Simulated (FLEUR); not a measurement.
## 1 ML Co on Ru(0001), fcc site, 1 substrate layers: a ladder in the basis cutoff

Aim: see how far the moments and order energies of 1 ML Co on Ru(0001), fcc site, 1 substrate layers move with the basis cutoff, and what each rung costs.

Method: PBE; all-electron FLAPW film, Dirac cores, scalar-relativistic bands, in FLEUR MaX-R8.1.

**1. Starting point**

The cell holds 2 atoms: 1 Ru and 1 Co. Its edges and angles: a = 2.706 Å, b = 2.706 Å, c = 16.082 Å, α = 90.0°, β = 90.0°, γ = 120.0°. Pseudomorphic film on a typed substrate lattice, hard-sphere layer spacings, unrelaxed. Vacuum lies along c.

**2. Rung 1 (Kmax 2.16 1/bohr), start ferro +**

The ladder starts at a small basis and climbs, to see from where on the results stand still.

inpgen writes inp.xml from crystal.txt; cutoffs, mixing, functional, smearing and local orbitals are then set in the file. The k list default-1 (kpts.xml, not shown) is a Γ-centred 12×12×1 mesh; where the ranks do not divide the number of points, some are split in two of half the weight.

inp.xml reads:

```
<?xml version="1.0" encoding="UTF-8" standalone="no"?>
<fleurInput fleurInputVersion="0.39">
   <comment>
      CoRu
   </comment>
   <calculationSetup>
      <cutoffs Kmax="2.16" Gmax="6.5" GmaxXC="6.5" numbands="0"/>
      <scfLoop itmax="120" minDistance="0.00002" maxIterBroyd="15" imix="Anderson" alpha="0.03" precondParam="0.0" spinf="2.0" sdNocoIR="T"/>
      <coreElectrons ctail="T" frcor="F" kcrel="0" coretail_lmax="0"/>
      <xcFunctional name="pbe" relativisticCorrections="F"/>
      <magnetism jspins="2"/>
      <soc l_soc="F" theta="0.0" phi="0.0" spav="F"/>
      <expertModes spex="0" secvar="F"/>
      <geometryOptimization l_f="F" forcealpha="1.0" forcemix="BFGS" epsdisp="0.00001" epsforce="0.00001"/>
      <ldaU l_linMix="F" mixParam="0.05" spinf="1.0"/>
   </calculationSetup>
   <cell>
      <bzIntegration valenceElectrons="31.0" mode="hist" fermiSmearingEnergy="0.0055124">
         <kPointListSelection listName="default-1"/>
         <xi:include xmlns:xi="http://www.w3.org/2001/XInclude" href="kpts.xml"> </xi:include>
      </bzIntegration>
      <xi:include xmlns:xi="http://www.w3.org/2001/XInclude" href="sym.xml"> </xi:include>
      <filmLattice scale="1.0" dVac="9.41" dTilda="11.91">
         <bravaisMatrixFilm>
            <row-1>    5.1132214524806576    -0.0000001170874307</row-1>
            <row-2>   -2.5566106248470737     4.4281797315674236</row-2>
         </bravaisMatrixFilm>
         <vacuumEnergyParameters vacuum="1" spinUp="-.25" spinDown="-.25"/>
         <vacuumEnergyParameters vacuum="2" spinUp="-.25" spinDown="-.25"/>
      </filmLattice>
   </cell>
   <atomSpecies>
      <species name="Ruthenium (Ru)" element="Ru" atomicNumber="44">
         <mtSphere radius="2.34" gridPoints="773" logIncrement="0.016"/>
         <atomicCutoffs lmax="8" lnonsphr="6"/>
         <electronConfig flipSpins="F">
            <coreConfig>(1s1/2) (2s1/2) (2p1/2) (2p3/2) (3s1/2) (3p1/2) (3p3/2) (4s1/2) (3d3/2) (3d5/2)</coreConfig>
            <valenceConfig>(4p1/2) (4p3/2) (5s1/2) (4d3/2) (4d5/2)</valenceConfig>
            <stateOccupation state="(5s1/2)" spinUp="0.500000" spinDown="0.500000"/>
            <stateOccupation state="(4d3/2)" spinUp="1.400000" spinDown="1.400000"/>
            <stateOccupation state="(4d5/2)" spinUp="2.100000" spinDown="2.100000"/>
         </electronConfig>
         <energyParameters s="5" p="5" d="4" f="4"/>
         <lo type="SCLO" l="1" n="4" eDeriv="0"/>
      </species>
      <species name="Cobalt (Co2.000" element="Co" atomicNumber="27">
         <mtSphere radius="2.34" gridPoints="773" logIncrement="0.016"/>
         <atomicCutoffs lmax="8" lnonsphr="6"/>
         <electronConfig flipSpins="F">
            <coreConfig>(1s1/2) (2s1/2) (2p1/2) (2p3/2)</coreConfig>
            <valenceConfig>(3s1/2) (3p1/2) (3p3/2) (4s1/2) (3d3/2) (3d5/2)</valenceConfig>
            <stateOccupation state="(3d3/2)" spinUp="1.5" spinDown="1.3"/>
            <stateOccupation state="(3d5/2)" spinUp="3.0" spinDown="1.2"/>
         </electronConfig>
         <energyParameters s="4" p="4" d="3" f="4"/>
         <lo type="SCLO" l="0" n="3" eDeriv="0"/>
         <lo type="SCLO" l="1" n="3" eDeriv="0"/>
      </species>
   </atomSpecies>
   <atomGroups>
      <atomGroup species="Ruthenium (Ru)">
         <filmPos label="                   1">.0000000000 .0000000000 -1.9671793857</filmPos>
         <force calculate="T" relaxXYZ="TTT"/>
      </atomGroup>
      <atomGroup species="Cobalt (Co2.000">
         <filmPos label="                   2">-1.000/3.000 1.000/3.000 1.9671793857</filmPos>
         <force calculate="T" relaxXYZ="TTT"/>
      </atomGroup>
   </atomGroups>
   <output dos="F" band="F" slice="F">
      <bandDOS minEnergy="-.5*Htr" maxEnergy="0.5*Htr" sigma="0.015" storeEVData="T"/>
      <plotting iplot="0" polar="F">
         <plot TwoD="T" vec1="  1.0  0.0  0.0" vec2="  0.0  1.0  0.0" vec3="  0.0  0.0  1.0" zero="  0.0  0.0 -0.5" file="plot"/>
      </plotting>
      <moessbauerParams electricFieldGradient="F" isomerShift="F" coreHyperfine="F" valenceHyperfine="F"/>
   </output>
</fleurInput>
```

crystal.txt reads:

```
CoRu
&input film=T cartesian=F /
2.70580026699  -0.00000006196  0.00000000000
-1.35290007984  2.34329179976  0.00000000000
0.00000000000  0.00000000000  1.00000000000
1.8897261246
1.0 1.0 1.0

2
44 0.00000000000  0.00000000000  -1.96717938570
27 0.66666666667  0.33333333333  1.96717938570 : 2.000

&kpt div1=12 div2=12 div3=1 gamma=T /
```

The run is started by

```console
OMP_NUM_THREADS=1 inpgen -f crystal.txt > inpgen.log  # inp.xml is then edited as shown
OMP_NUM_THREADS=1 mpirun -n 8 fleur_MPI > fleur.log
```

Output:

```text
Welcome to FLEUR        (www.flapw.de)
      MaX-Release 8.1          (www.max-centre.eu)

 ========== k-point set info ==========
 Selected k-point list: default-1
 k-point list type: mesh
 0 x 0 x 0
 Number of k points: 24

 ------------Calculation Setup---------------------------
 Number of MPI-tasks      :            8
 Number of PE/node        :            8
 Number of OMP-threads    :            1
 k-points in parallel     :            8
 pe's per k-point         :            1
 No of k-point loops      :            3
 Eigenvalue solver        :       lapack
 Number of basis functions:           63
 Approximate size of matrices (H+S) per k-point:         0.000 GB
 --------------------------------------------------------
 Iteration:     1   Distance:      51.50707936 me/bohr^3
 Iteration:     2   Distance:      47.62065588 me/bohr^3
 Iteration:     3   Distance:      42.01357061 me/bohr^3
 Iteration:     4   Distance:      18.32026358 me/bohr^3
 Iteration:     5   Distance:      19.89988950 me/bohr^3
 Iteration:     6   Distance:      15.95837370 me/bohr^3
 Iteration:     7   Distance:      11.65414599 me/bohr^3
 Iteration:     8   Distance:      10.47343742 me/bohr^3
 Iteration:     9   Distance:      11.85287085 me/bohr^3
 Iteration:    10   Distance:       5.16205827 me/bohr^3
[... 47 iterations left out ...]
 Iteration:    58   Distance:       0.00051244 me/bohr^3
 Iteration:    59   Distance:       0.00050900 me/bohr^3
 Iteration:    60   Distance:       0.00041446 me/bohr^3
 Iteration:    61   Distance:       0.00030819 me/bohr^3
 Iteration:    62   Distance:       0.00020182 me/bohr^3
 Iteration:    63   Distance:       0.00017453 me/bohr^3
 Iteration:    64   Distance:       0.00019536 me/bohr^3
 Iteration:    65   Distance:       0.00010432 me/bohr^3
 Iteration:    66   Distance:       0.00002892 me/bohr^3
 Iteration:    67   Distance:       0.00001840 me/bohr^3

 ********************************************************************
 Run finished successfully
 Stop message:
   all done
 ********************************************************************

--- out.xml (last complete iteration) ---
<iteration numberForCurrentRun="   67" overallNumber="   67">
         [... left out ...]
         <bandgap value="0.0000022916" units="eV"/>
         <sumValenceSingleParticleEnergies value="-37.7820042638" units="Htr"/>
         <FermiEnergy value="-0.1859530636" units="Htr"/>
         <valenceDensity>
            <mtCharges spin="1">
               <mtCharge atomType="1" total="5.6446664" s="0.1590431" p="3.0544998" d="2.3849296" f="0.0272192"/>
               <mtCharge atomType="2" total="7.8202516" s="1.1782649" p="3.0854710" d="3.5206190" f="0.0191591"/>
            </mtCharges>
            <mtCharges spin="2">
               <mtCharge atomType="1" total="5.6446639" s="0.1590430" p="3.0544998" d="2.3849273" f="0.0272192"/>
               <mtCharge atomType="2" total="7.8202503" s="1.1782649" p="3.0854709" d="3.5206178" f="0.0191591"/>
            </mtCharges>
            <spinDependentCharge spin="1" total="15.5000032" interstitial="1.9334960" mtSpheres="13.4649180" vacuum1="0.0358393" vacuum2="0.0657500"/>
            <spinDependentCharge spin="2" total="15.4999981" interstitial="1.9334948" mtSpheres="13.4649142" vacuum1="0.0358392" vacuum2="0.0657499"/>
            <totalCharge value="31.0000013353"/>
         </valenceDensity>
         [... left out ...]
         <magneticMomentsInMTSpheres units="muBohr">
            <globalMagMoment atomType="1" vec="0.00000   0.00000   0.00000"/>
            <localMagMoment atomType="1" vec="0.00000   0.00000   0.00000"/>
            <globalMagMoment atomType="2" vec="0.00000   0.00000   0.00000"/>
            <localMagMoment atomType="2" vec="0.00000   0.00000   0.00000"/>
         </magneticMomentsInMTSpheres>
         [... left out ...]
         <totalEnergy value="    -5924.0965075197" units="Htr">
            <sumOfEigenvalues value="    -3552.3558276201">
               <coreElectrons value="-3514.5738233563"/>
               <valenceElectrons value="-37.7820042638"/>
            </sumOfEigenvalues>
            <densityCoulombPotentialIntegral value="-9429.7658604212"/>
            <densityEffectivePotentialIntegral value="-9680.8896761469"/>
            <chargeDenXCDenIntegral value="-192.8502446485"/>
            <FockExchangeEnergyValence value="0.0000000000"/>
            <FockExchangeEnergyCore value="0.0000000000"/>
         [... left out ...]
            <tkbTimesEntropy value="0.0117756902"/>
            <freeEnergy value="-5924.1082832100"/>
            <extrapolationTo0K value="-5924.1023953648"/>
         </totalEnergy>
         <densityConvergence units="me/bohr^3">
            <chargeDensity spin="1" distance="0.0000076501"/>
            <chargeDensity spin="2" distance="0.0000136228"/>
            <overallChargeDensity distance="0.0000122392"/>
            <spinDensity distance="0.0000183959"/>
         </densityConvergence>
      </iteration>
```

The job ended after 35 s (8 MPI ranks of Intel Xeon Platinum 8488C (Sapphire Rapids), shared host; peak memory 0.44 GiB).

Numbers from this step:

```
free energy                                                       : -161203.1987 eV
program's band gap on this mesh (in a metal only a level spacing) : 2.29e-6 eV
final state                                                       : non-magnetic
```

After 67 cycles the seed has died away: no moment is left.

**3. Rung 1 (Kmax 2.16 1/bohr), start antiferro q=(0,1/2,0) +-**

The second start gives the energy difference between the two end states, the quantity that is followed up the ladder. Its q is in fractions of the primitive cell's reciprocal vectors.

The k list default-1 (kpts.xml, not shown) is a Γ-centred 12×6×1 mesh.

inp.xml: that of step 2 with these lines changed.

```diff
@@ -17,3 +17,3 @@
    <cell>
-      <bzIntegration valenceElectrons="31.0" mode="hist" fermiSmearingEnergy="0.0055124">
+      <bzIntegration valenceElectrons="62.0" mode="hist" fermiSmearingEnergy="0.0055124">
          <kPointListSelection listName="default-1"/>
@@ -24,4 +24,4 @@
          <bravaisMatrixFilm>
-            <row-1>    5.1132214524806576    -0.0000001170874307</row-1>
-            <row-2>   -2.5566106248470737     4.4281797315674236</row-2>
+            <row-1>    5.1132209479426800     0.0000000000000000</row-1>
+            <row-2>   -5.1132209479426800     8.8563602199323661</row-2>
          </bravaisMatrixFilm>
@@ -58,2 +58,15 @@
       </species>
+      <species name="Cobalt (Co-2.000" element="Co" atomicNumber="27">
+         <mtSphere radius="2.34" gridPoints="773" logIncrement="0.016"/>
+         <atomicCutoffs lmax="8" lnonsphr="6"/>
+         <electronConfig flipSpins="F">
+            <coreConfig>(1s1/2) (2s1/2) (2p1/2) (2p3/2)</coreConfig>
+            <valenceConfig>(3s1/2) (3p1/2) (3p3/2) (4s1/2) (3d3/2) (3d5/2)</valenceConfig>
+            <stateOccupation state="(3d3/2)" spinUp="1.3" spinDown="1.5"/>
+            <stateOccupation state="(3d5/2)" spinUp="1.2" spinDown="3.0"/>
+         </electronConfig>
+         <energyParameters s="4" p="4" d="3" f="4"/>
+         <lo type="SCLO" l="0" n="3" eDeriv="0"/>
+         <lo type="SCLO" l="1" n="3" eDeriv="0"/>
+      </species>
    </atomSpecies>
@@ -64,4 +77,12 @@
       </atomGroup>
+      <atomGroup species="Ruthenium (Ru)">
+         <filmPos label="                   2">.0000000000 1.000/2.000 -1.9671793857</filmPos>
+         <force calculate="T" relaxXYZ="TTT"/>
+      </atomGroup>
       <atomGroup species="Cobalt (Co2.000">
-         <filmPos label="                   2">-1.000/3.000 1.000/3.000 1.9671793857</filmPos>
+         <filmPos label="                   3">-1.000/3.000 1.000/6.000 1.9671793857</filmPos>
+         <force calculate="T" relaxXYZ="TTT"/>
+      </atomGroup>
+      <atomGroup species="Cobalt (Co-2.000">
+         <filmPos label="                   4">-1.000/3.000 -1.000/3.000 1.9671793857</filmPos>
          <force calculate="T" relaxXYZ="TTT"/>
```

crystal.txt reads:

```
CoRu
&input film=T cartesian=F /
2.70580000000  0.00000000000  0.00000000000
-2.70580000000  4.68658400000  0.00000000000
0.00000000000  0.00000000000  1.00000000000
1.8897261246
1.0 1.0 1.0

4
44 0.00000000000  0.00000000000  -1.96717938570
44 0.00000000000  0.50000000000  -1.96717938570
27 0.66666650000  0.16666650000  1.96717938570 : 2.000
27 0.66666650000  0.66666650000  1.96717938570 : -2.000

&kpt div1=12 div2=6 div3=1 gamma=T /
```

Output:

```text
[banner, memory and clock lines left out]
Welcome to FLEUR        (www.flapw.de)
      MaX-Release 8.1          (www.max-centre.eu)

 ========== k-point set info ==========
 Selected k-point list: default-1
 k-point list type: mesh
 0 x 0 x 0
 Number of k points: 40

 [... set-up left out ...]
 Iteration:     1   Distance:      51.44514501 me/bohr^3
 Iteration:     2   Distance:      47.70085323 me/bohr^3
 Iteration:     3   Distance:      42.22370144 me/bohr^3
 Iteration:     4   Distance:      18.63894291 me/bohr^3
 Iteration:     5   Distance:      19.93283838 me/bohr^3
 Iteration:     6   Distance:      17.50103068 me/bohr^3
 Iteration:     7   Distance:       9.64855347 me/bohr^3
 Iteration:     8   Distance:      10.42596627 me/bohr^3
[... lines left out ...]
[... 63 iterations left out ...]
[... lines left out ...]
 Iteration:    78   Distance:       0.00018882 me/bohr^3
 Iteration:    79   Distance:       0.00012110 me/bohr^3
 Iteration:    80   Distance:       0.00010514 me/bohr^3
 Iteration:    81   Distance:       0.00006247 me/bohr^3
 Iteration:    82   Distance:       0.00003084 me/bohr^3
 Iteration:    83   Distance:       0.00001353 me/bohr^3

 ********************************************************************
 Run finished successfully
 Stop message:
   all done
 ********************************************************************

--- out.xml (last complete iteration) ---
<iteration numberForCurrentRun="   83" overallNumber="   83">
         [... left out ...]
         <bandgap value="0.0000000034" units="eV"/>
         <sumValenceSingleParticleEnergies value="-75.5640805912" units="Htr"/>
         <FermiEnergy value="-0.1859542971" units="Htr"/>
         [... left out ...]
         <magneticMomentsInMTSpheres units="muBohr">
            <globalMagMoment atomType="1" vec="0.00000   0.00000   0.00000"/>
            <globalMagMoment atomType="2" vec="0.00000   0.00000   0.00000"/>
            <globalMagMoment atomType="3" vec="0.00000   0.00000   0.00000"/>
            <globalMagMoment atomType="4" vec="0.00000   0.00000   0.00000"/>
         </magneticMomentsInMTSpheres>
         [... left out ...]
         <totalEnergy value="   -11848.1930167892" units="Htr">
            <sumOfEigenvalues value="    -7104.7118058069">
               <coreElectrons value="-7029.1477252156"/>
               <valenceElectrons value="-75.5640805912"/>
            </sumOfEigenvalues>
         [... left out ...]
            <freeEnergy value="-11848.2165679987"/>
            <extrapolationTo0K value="-11848.2047923940"/>
         </totalEnergy>
         <densityConvergence units="me/bohr^3">
            <chargeDensity spin="1" distance="0.0000076561"/>
            <chargeDensity spin="2" distance="0.0000080429"/>
            <overallChargeDensity distance="0.0000079664"/>
            <spinDensity distance="0.0000135331"/>
         </densityConvergence>
      </iteration>
```

The job ended after 2.2 min (8 MPI ranks; peak memory 1.2 GiB).

The spin moment in the muffin-tin sphere vanishes on all atoms.

This step gave:

* free energy: -322406.3974 eV
* program's band gap on this mesh (in a metal only a level spacing): 3.40e-9 eV
* final state: non-magnetic

This start lies -0.0 meV a seeded atom from the first; its moments have collapsed.

[end of part 1 of 4]

[Logs and program files are shortened in this print: banners, set-up blocks, solver, clock and traceback lines can be left out without a mark of their own.]

[Logs are printed without paths, hosts, clocks, repeated set-up lines and the standing remarks that a program may print on its own settings, such as how far it seeks lower states.]

[Hosts, paths, dates, database ids (printed as entryN), source tags and the programs' standing remarks are cut or masked in the printed files.]

[Where a cell is said to come from a database of computed structures, the database is the Materials Project.]
